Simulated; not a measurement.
# GaAs (honeycomb monolayer): band gap by G0W0 on PBE

How far does one-shot GW move the PBE gap of GaAs (honeycomb monolayer)?

Program: an electronic-structure code. Level of theory: PBE, then G0W0 on it, plane waves, PAW. Results are calculated unless marked as measured.

## 1. Set-up

The cell holds 2 atoms: 1 Ga and 1 As. Its edges and angles: a = 4.043 Å, b = 4.043 Å, c = 24.400 Å, α = 90.0°, β = 90.0°, γ = 120.0°. Vacuum lies along c.

The structure was relaxed with PBE. The runs that relaxed it are not among those shown. The Coulomb interaction is cut off across the vacuum.

## 2. The PBE band structure

Levels along a band path and on the mesh show where this functional puts the band edges.

This step: DFT, PBE, plane waves, PAW; PAW set soft_1.

Contents of input.yaml:

```yaml
crystal:
  lattice:
    - [4.0434596899, 0.0, 0.0]
    - [-2.021729845, 3.5017388106, 0.0]
    - [0.0, 0.0, 24.4]
  atoms:
    - { symbol: Ga, position: [0.3333333333, 0.6666666667, 0.4880720305] }
    - { symbol: As, position: [0.6666666667, 0.3333333333, 0.5119279695] }
  periodic: [true, true, false]
kpoints:
  mp_grid: { grid: [6, 6, 1] }
  band_path:
    path:
      - [0, 0, 0]
      - [0.5, 0, 0]
      - [0.3333333333333, 0.3333333333333, 0]
      - [0, 0, 0]
    npoints: 10
hamiltonian:
  xc: pbe
  pseudopotentials: { kind: paw, paw: { folder: soft_1 } }
scf:
  occupations: { method: fermi_dirac, width: 0.02 }
  n_extra_bands: 4
output:
  eigenvalues: true
  write_density: true
  write_potential: true
  elf: true
  volumetric_format: npy
```

Started as:

```
> dft run input.yaml --threads 4 --pin off --max-ram 17510MiB --backend cpu --events-out ev --progress --plain --runs-dir out
```

Numbers of over 12 decimals in the logs are rounded to 6 here.

Log:

```text
scf.n_extra_bands = 4 over 14 filled bands (N_el = 28.0): the run solves 18 bands
Engine: dft, aarch64-unknown-linux-gnu
Pseudopotentials: kind: paw
Pseudopotential: Ga, paw, valence charge 13, recommended cutoff 420 eV (normal), soft_1/Ga.paw
Pseudopotential: As, paw, valence charge 15, recommended cutoff 420 eV (normal), soft_1/As.paw
Functional definition: PBE
  parameter kappa = 0.804
  parameter beta = 0.066725
  exchange = pbe_x(kappa = kappa, mu = beta*pi^2/3)
  correlation = pbe_c(beta = beta)
Crystal: 2 atoms, lattice volume = 345.483 Å³
Basis set: ecut = 420 eV, 6789 PW (Γ)
Bands: 18, of which v1, the nominal top of the filled ones, is band 14 counted from 1 (13 counted from 0)
Symmetry: 6 space group operations
Space group: P3m1 (ITA 156), of the structure as read, at distance tolerance 7.0e-5 Å
k-points: 7 of 36 (time reversal used)
Non-local potential: Ga, projectors of the file, l = 0: 2, l = 1: 2, l = 2: 3, l = 3: 1
Non-local potential: As, projectors of the file, l = 0: 2, l = 1: 2, l = 2: 3, l = 3: 1
PAW form: soft (Blöchl's): semilocal exchange-correlation on the pseudo side does not see the compensation charge
PAW one-centre angular grid: Ga, 590 points (default); XC on 64 Gauss nodes
PAW one-centre angular grid: As, 590 points (default); XC on 64 Gauss nodes
Initial density: superposition of atomic densities (neutral atoms: chi_scale 0, normalization atom)
Initial wavefunctions: pseudopotential atomic-orbital guess
Functional: x = pbe(κ = 0.804, μ = 0.219515), c = pbe(β = 0.066725)
SCF iter   1: F=—  HF=-8639.341110 eV  |F-HF|=—  |Δ(HF+E_count)|=         —  Δρ=1.44e-2  dr2=1.22e0  ethr=3.10e-3  ⟨swp⟩=9.4  Hψ=839  notcnv=0
preconditioner: auto → Resta (q_TF=auto, 1.795 Å⁻¹)  ε∞=1.4  [insulator: Δε(μ)=1.228 eV  Ē_g=14.256 eV  σ=0.020 eV  W_gap=1.00  n_scr=18 (ndim 8)  ℏωp=8.5 eV  f_vac=0.789  D(μ)=0.00/eV (n_scr^D=0)  ε∞_Penn≈1.4  vacuum switching on, ρ_ref=1.5e-2 e/Å³]
SCF iter   2: F=—  HF=-8639.139821 eV  |F-HF|=—  |Δ(HF+E_count)|=   2.01e-1  Δρ=7.63e-3  dr2=5.01e-1  ethr=3.10e-3  ⟨swp⟩=4.6  Hψ=320  notcnv=0
SCF iter   3: F=—  HF=-8639.068646 eV  |F-HF|=—  |Δ(HF+E_count)|=   7.12e-2  Δρ=4.48e-3  dr2=1.23e-1  ethr=1.79e-3  ⟨swp⟩=4.1  Hψ=392  notcnv=0
SCF iter   4: F=—  HF=-8639.053764 eV  |F-HF|=—  |Δ(HF+E_count)|=   1.49e-2  Δρ=1.99e-3  dr2=1.85e-2  ethr=4.40e-4  ⟨swp⟩=3.4  Hψ=258  notcnv=0
SCF iter   5: F=—  HF=-8639.050138 eV  |F-HF|=—  |Δ(HF+E_count)|=   3.63e-3  Δρ=5.93e-4  dr2=9.76e-4  ethr=6.60e-5  ⟨swp⟩=3.4  Hψ=241  notcnv=0
SCF iter   6: F=—  HF=-8639.050259 eV  |F-HF|=—  |Δ(HF+E_count)|=   1.21e-4  Δρ=1.18e-4  dr2=2.69e-5  ethr=3.49e-6  ⟨swp⟩=3.1  Hψ=282  notcnv=0
SCF iter   7: F=—  HF=-8639.050279 eV  |F-HF|=—  |Δ(HF+E_count)|=   1.91e-5  Δρ=4.70e-5  dr2=4.23e-6  ethr=9.62e-8  ⟨swp⟩=2.0  Hψ=223  notcnv=0
SCF iter   8: F=—  HF=-8639.050282 eV  |F-HF|=—  |Δ(HF+E_count)|=   3.37e-6  Δρ=7.91e-6  dr2=1.62e-7  ethr=1.51e-8  ⟨swp⟩=2.7  Hψ=198  notcnv=0
SCF iter   9: F=-8639.050282 eV  HF=-8639.050282 eV  |F-HF|=1.86e-8  |Δ(HF+E_count)|=   4.51e-8  Δρ=1.98e-6  dr2=1.14e-8  ethr=3.57e-10  ⟨swp⟩=8.6  Hψ=636  notcnv=0
SCF 1 converged in 9 iterations: F = -8639.050282 eV  dr2 = 1.14e-8
  greatest PAW one-centre occupation: 0.999 electrons in one spin orbital (limit 2), on the As atom at site 1 (counted from 0), in its partial waves of l = 2
NSCF: frozen V_eff on 31 k-points
WARN: The output density's exchange-correlation potential varies sharply where the density is thin. Do not read a vacuum level from v_tot or v_xc, or from such a field of the output density. On a cell that repeats whose density bears no net charge and no dipole along the vacuum's axis use v_es (v_loc + v_h of the components); under efield.dipole_correction with no amplitude use v_es + v_field, which holds any externa [...]
SCF converged after 9 iterations
Free energy (F): -8639.050282 eV
Harris-Foulkes:  -8639.050282 eV  (|F-HF|=1.86e-8)
Internal energy: -8639.050282 eV  (E = F + TS)
E sigma→0 (E₀):  -8639.050282 eV
Fermi energy:    -4.609995 eV
--- Per-component energies (eV) ---
  E_band       = -668.097660
  E_kinetic    = 207.257155
  E_local      = -30884.700082  (includes V_loc(G=0)·N_el)
  E_nonlocal   = -487.876321
  E_hartree    = 15569.974723
  E_xc         = -132.546274
  E_vxc        = -127.920792  (∫ρ·V_xc dr)
  E_paw        = -4002.442606  (= ΣΔE_a)
  E_vpaw       = -514.800933  (= ΣTr[D̂ρ^β])
  E_aug_tail   = -0.000215  (compensation charges beyond the density's cutoff)
  E_ewald      = 11091.283338
  E_smearing   = -0.000000  (= −TS)
  E_closure    = -0.000000  (closes the sum)
  Σ components = -8639.050282   (vs F -8639.050282, Δ=0.00e0)
--- Band table (eV; the first three rows and the last of 7) ---
  k-point 0: bands = [... 10 lower, -16.2669, -7.6551, -5.2973, -5.2973, -4.0555, -1.7758 (-1.7758°), -0.2220, -0.1556]
  k-point 1: bands = [... 10 lower, -16.0136, -8.1129, -6.6628, -5.7498, -2.6767, -1.5716 (-1.5716°), -0.2182, 0.1213]
  k-point 2: bands = [... 10 lower, -15.3527, -10.0414, -6.4218, -6.2425, -2.9235, -1.9825, 0.2693, 1.1022]
  k-point 6: bands = [... 10 lower, -14.6042, -11.0866, -8.2996, -5.1784, -3.3600, 0.2690, 1.3041, 1.9688]
  ° read free of the cell's end (the report's vacuum.weakly_bound_levels)
```

It took 3.4 s on 4 threads of Arm Neoverse V1, shared host; peak memory 0.55 GiB; 13 s of CPU time.

Numbers from this step:

```
filled bands                    : 14
gap                             : 1.123 eV
valence top at                  : K
conduction bottom at            : Γ
least direct gap                : 1.242 eV
cell height                     : 24.4 Å
thickness between outer atoms   : 0.5821 Å
ionisation potential (top face) : 5.556 eV
electron affinity (top face)    : 4.433 eV
```

Over mesh and path the gap is 1.123 eV, from k = (0.333, 0.333, 0.000) to k = Γ. The least direct gap found is 1.242 eV, at k = Γ. The program's warnings for this run: xc potential rough in thin density.

The electronic bands at the labelled points (eV, zero at the top of the highest nominally filled band):

```
  point  band 11  band 12  band 13  band 14  band 15  band 16  band 17  band 18
      Γ   -11.09    -2.48    -0.12    -0.12     1.12     3.40     4.96     5.02
halfway   -10.54    -3.89    -1.41    -0.93     2.53     3.51     5.24     5.70
      M    -9.69    -5.88    -1.51    -0.50     1.76     2.70     6.35     7.13
halfway    -9.57    -5.86    -2.48    -0.25     1.90     4.13     6.09     6.98
      K    -9.43    -5.91    -3.12     0.00     1.82     5.45     6.48     7.15
halfway   -10.37    -4.26    -1.56    -1.22     2.95     4.26     4.78     5.75
      Γ   -11.09    -2.48    -0.12    -0.12     1.12     3.40     4.96     5.02
```

The electronic bands as a text plot (rows in eV, shown from -8.0 to 5.0 only):

```
    4.7 |+++++++                    +             +++++++++++++++
    4.2 |                          +                +++++
    3.6 |+++++++++++              +                      ++++++++
    3.1 |           ++++++     +++                  +++++
    2.6 |     ++++++++    +++++                +++++     ++
    2.0 |   ++        +++++++++++++++++++++++++            ++
    1.5 | ++                                                 +++
    0.9 |+                                                      +
    0.4 |
   -0.2 |*****                  ***************            ******
   -0.7 | **  ******    ********               *****     **  ***
   -1.2 |   ****  **********                        *********
   -1.8 |       **          ******                ****
   -2.3 |*****                    **           ***           ****
   -2.9 |     **                    ***********          ****
   -3.4 |       **                                    ***
   -3.9 |         **
   -4.5 |           **                              **
   -5.0 |             **                          **
   -5.6 |               ****                 *****
   -6.1 |                   *****************
   -6.6 |
   -7.2 |
   -7.7 |
         Γ                   M           K                      Γ
```

Valence density in the ca plane at fractional y = 0.333, with atoms of As within 0.2 Å of it. It is the smooth field of the valence electrons, not physical close to the nuclei.

Values in e/Å³, 6 rows by 16 columns, each cell a mean:
```
 0  0  0  0  0  0  0  0  1  0  0  0  0  0  0  0
 0  0  0  0  0  0  0  1 15  1  0  0  0  0  0  0
 0  0  0  0  0  0  0  1  8  0  0  0  0  0  0  0
 0  0  0  0  0  0  0  0  0  0  0  0  0  0  0  0
 0  0  0  0  0  0  0  0  0  0  0  0  0  0  0  0
 0  0  0  0  0  0  0  0  0  0  0  0  0  0  0  0
```
Columns run along c (16.0 Å, from fractional 0.17 to 0.83 of the cell), rows up along a (4.0 Å). Atoms in or near the plane, at fractional coordinates: As at (0.51, 0.67).

Electrostatic potential energy in the ca plane at fractional y = 0.333, with atoms of As within 0.2 Å of it. With pseudopotentials it is smooth inside the atoms' cores, unlike the true potential.

Ten even steps from '0' (-15 eV) to '9' (0 eV), each cell a mean:
```
99999999999999999998753247899999999999999999
99999999999999999998610003799999999999999999
99999999999999999998306840699999999999999999
99999999999999999998218970589999999999999999
99999999999999999998304720699999999999999999
99999999999999999998620004899999999999999999
99999999999999999998764357999999999999999999
99999999999999999988766678999999999999999999
99999999999999999987655688999999999999999999
99999999999999999987655688999999999999999999
99999999999999999988766678999999999999999999
```
Columns run along c (16.0 Å, from fractional 0.17 to 0.83 of the cell; values clipped at the 3rd and 97th percentile), rows up along a (4.0 Å). Atoms in or near the plane, at fractional coordinates: As at (0.51, 0.67).

## 3. G0W0 on the 6×6×1 mesh

G0W0 replaces the xc potential by a self-energy built once from the orbitals of the start. Levels are corrected in the window of bands that the input names, at points of the mesh.

This step: G0W0 on PBE, plane waves, PAW; PAW set soft_1.

input.yaml, the sections that differ from step 2:

```yaml
kpoints:
  mp_grid: { grid: [6, 6, 1] }
scf:
  occupations: { method: fixed }
  convergence: { dr2_threshold: 1.0e-10 }
gw:
  n_empty_bands: 669
  ecut_chi: 90.0
  qp_bands: [v2, c2]
  qp_kpoints: band_edges
  screening: { model: contour_deformation }
# crystal, hamiltonian: as in step 2
# output: removed
```

Log:

```text
[...]
Crystal: 2 atoms, lattice volume = 345.483 Å³
Basis set: ecut = 420 eV, 6789 PW (Γ)
Bands: 18, of which v1, the nominal top of the filled ones, is band 14 counted from 1 (13 counted from 0)
Symmetry: 6 space group operations
[...]
k-points: 7 of 36 (time reversal used)
[...]
SCF iter   1: F=—  HF=-8639.341143 eV  |F-HF|=—  |Δ(HF+E_count)|=         —  Δρ=1.44e-2  dr2=1.22e0  ethr=3.10e-3  ⟨swp⟩=5.7  Hψ=611  notcnv=0  defer=12
[...]
SCF iter  12: F=-8639.050282 eV  HF=-8639.050282 eV  |F-HF|=3.27e-11  |Δ(HF+E_count)|=  2.36e-11  Δρ=1.20e-8  dr2=1.41e-12  ethr=1.00e-12  ⟨swp⟩=10.6  Hψ=595  notcnv=0
SCF 1 converged in 12 iterations: F = -8639.050282 eV  dr2 = 1.41e-12
[...]
NSCF: frozen V_eff on 7 k-points
G₀W₀ screening: q 1/7
[... further progress lines ...]
SCF converged after 12 iterations
Free energy (F): -8639.050282 eV
[...]
Internal energy: -8639.050282 eV  (E = F + TS)
E sigma→0 (E₀):  -8639.050282 eV
Fermi energy:    -5.178375 eV
[...]
--- Band table (eV; the first three rows and the last of 7) ---
  k-point 0: bands = [... 10 lower, -16.2669, -7.6550, -5.2972, -5.2972, -4.0554, -1.7757 (-1.7758°), -0.2220, -0.1556]
  k-point 1: bands = [... 10 lower, -16.0136, -8.1128, -6.6628, -5.7497, -2.6767, -1.5716 (-1.5716°), -0.2181, 0.1213]
  k-point 2: bands = [... 10 lower, -15.3526, -10.0414, -6.4218, -6.2425, -2.9234, -1.9824, 0.2694, 1.1022]
  k-point 6: bands = [... 10 lower, -14.6041, -11.0865, -8.2995, -5.1784, -3.3599, 0.2691, 1.3042, 1.9689]
  ° read free of the cell's end (the report's vacuum.weakly_bound_levels)
--- G₀W₀: contour deformation, 7 samples at zero and on the imaginary axis and 3 off it, 36 q-points, 669 empty bands' worth ---
  eigenvalues of the whole cell's RPA ε∞ on this k-mesh (on a slab, of 1 + 4πα/V) = 1.1209, 4.7748, 4.7748; static W/v taken at q = 0 is 0.453060
  bands read: the sum over 683 bands ends inside a degenerate multiplet in 1 slot, whose members it reads at an even weight; the widest, k=0: bands 683 to 684 (counted from 1) at 1/2 each
  gw.qp_kpoints: band_edges: 6 of 7 stored k-points solved, in 1 pass; an edge of the gap read off the rows below is read off those points alone
    valence top: of the k-points left out ik 4 came nearest to being solved in a further pass, in band 14 (counted from 1, as in the quasiparticle table): it holds the edge there only if its correction is more favourable than any solved in that band by at least 1.212 eV; those differ by 0.020 eV
    conduction bottom: of the k-points left out ik 4 came nearest to being solved in a further pass, in band 15 (counted from 1, as in the quasiparticle table): it holds the edge there only if its correction is more favourable than any solved in that band by at least 1.593 eV; those differ by 0.231 eV
    ik  band        ε_KS         Σx   Σc(E_QP)       V_xc       Z   E_QP_lin       E_QP  E_QP is
     0    13     -5.2972   -16.6682     1.2032   -14.8962  0.6818    -5.8948    -5.8661  root
     0    14     -5.2972   -16.6682     1.2032   -14.8962  0.6818    -5.8948    -5.8661  root
     0    15     -4.0554   -10.4245    -3.2229   -14.0950  0.6960    -3.5926    -3.6079  root
     0    16     -1.7757    -3.4024    -2.6967    -6.2098  0.7202    -1.6642    -1.6651  root
     1    13     -6.6628   -14.0435     1.8574   -11.6040  0.6309    -7.2796    -7.2448  root
     1    14     -5.7497   -16.3185     1.3471   -14.3929  0.6755    -6.3584    -6.3283  root
     1    15     -2.6767    -9.4208    -3.4567   -13.2427  0.6781    -2.3003    -2.3114  root
     1    16     -1.5716    -4.6347    -3.1041    -7.9062  0.6979    -1.4021    -1.4042  root
     2    13     -6.4218   -16.0326     1.6401   -13.8047  0.6639    -7.0445    -7.0095  root
     2    14     -6.2425   -13.4530     1.6761   -11.1994  0.6385    -6.8570    -6.8199  root
     2    15     -2.9234    -8.4961    -3.4405   -12.2517  0.6796    -2.6007    -2.6084  root
     2    16     -1.9824    -6.2483    -3.6156   -10.0703  0.6711    -1.7727    -1.7761  root
     3    13     -6.6929   -15.9464     1.7637   -13.5945  0.6581    -7.3171    -7.2811  root
     3    14     -5.6807   -13.7719     1.3404   -11.8731  0.6539    -6.2684    -6.2391  root
     3    15     -3.4230    -7.8984    -3.1428   -11.2852  0.6822    -3.1749    -3.1791  root
     3    16     -2.4827    -6.6541    -3.5603   -10.4458  0.6929    -2.2474    -2.2514  root
     5    13     -7.5535   -15.3538     2.0800   -12.7088  0.6303    -8.1529    -8.1185  root
     5    14     -5.6212   -13.6577     1.3347   -11.7506  0.6551    -6.2244    -6.1935  root
     5    15     -3.0439    -7.2984    -3.2978   -10.8235  0.6732    -2.8128    -2.8166  root
     5    16     -1.0022    -7.7694    -4.0164   -12.0757  0.6624    -0.7047    -0.7123  root
     6    13     -8.2995   -15.1015     2.5070   -12.0496  0.6143    -8.8852    -8.8444  root
     6    14     -5.1784   -14.1140     1.1870   -12.3656  0.6613    -5.7683    -5.7398  root
     6    15     -3.3599    -6.7682    -3.2794   -10.2643  0.6792    -3.1398    -3.1432  root
     6    16      0.2691    -3.8286    -3.4634    -7.3596  0.6948     0.3370     0.3366  root
```

Run time: 9.1 min. Hardware: 4 threads; peak memory 8 GiB.

This step gave:

```
bands summed                                    : 683
plane waves in the screening matrix             : 679
q-points in the mesh                            : 36
G0W0 gap over the corrected points              : 2.132 eV
k of the valence top                            : 0.3333, 0.3333, 0
k of the conduction bottom                      : 0, 0, 0
starting gap on the mesh                        : 1.123 eV
Z at the valence top                            : 0.6613
Z at the conduction bottom                      : 0.6960
least direct G0W0 gap over the corrected points : 2.258 eV
```

Over 6 of 7 irreducible mesh points the G0W0 gap is 2.132 eV, from k = (0.333, 0.333, 0.000) to k = Γ. The PBE gap of this run on the mesh is 1.123 eV. The two states that bound the G0W0 gap lie that far apart at the start, so the correction of the gap is 2.132 − 1.123 = +1.009 eV.

Labels follow the order of the start: v1 is the top filled band, c1 the lowest empty one; levels that stay degenerate share a row, the window can cut a multiplet, doubted levels are not marked in this list, bands outside the window were not corrected, and the list may be a part of the corrected levels. The levels before and after the correction (eV, zero at the valence-band top of each column):

```
           conduction bottom  valence top
Kohn-Sham               1.12         0.00
     G0W0               2.13         0.00
```

```
                        level  occupation  energy (eV)
Kohn-Sham             Γ v2-v1           2       -0.119
Kohn-Sham                Γ c1           0        1.123
Kohn-Sham                Γ c2           0        3.403
Kohn-Sham  (0.333 0.333 0) v2           2       -3.121
Kohn-Sham  (0.333 0.333 0) v1           2        0.000
Kohn-Sham  (0.333 0.333 0) c1           0        1.818
Kohn-Sham  (0.333 0.333 0) c2           0        5.447
     G0W0             Γ v2-v1           2       -0.126
     G0W0                Γ c1           0        2.132
     G0W0                Γ c2           0        4.075
     G0W0  (0.333 0.333 0) v2           2       -3.105
     G0W0  (0.333 0.333 0) v1           2        0.000
     G0W0  (0.333 0.333 0) c1           0        2.597
     G0W0  (0.333 0.333 0) c2           0        6.076
```

The parts of the quasiparticle energy for the two states that bound the G0W0 gap, in eV on the run's own scale (QP = start + Σx + Σc − Vxc, with Σc at the quasiparticle energy):

```
             edge                      k  band   start       Σx      Σc      Vxc      Z      QP
      valence top  (0.333, 0.333, 0.000)    14  −5.178  −14.114   1.187  −12.366  0.661  −5.740
conduction bottom                      Γ    15  −4.055  −10.425  −3.223  −14.095  0.696  −3.608
```

(Continued in part 2 of 2.)

[Paths, hosts, dates, memory and timing lines, banners, echoed tables and standing remarks are left out of the program output.]

[Logs are printed without paths, hosts, clocks, repeated set-up lines and the standing remarks that a program may print on its own settings, such as how far it seeks lower states.]

[Runs of the session that timed out or met a known fault of the program may be left out.]

[Cells called generated may have been cut or substituted from an entry of the Crystallography Open Database or the Materials Project.]

[Hosts, paths, dates, database ids (printed as entryN), source tags and the programs' standing remarks are cut or masked in the printed files.]
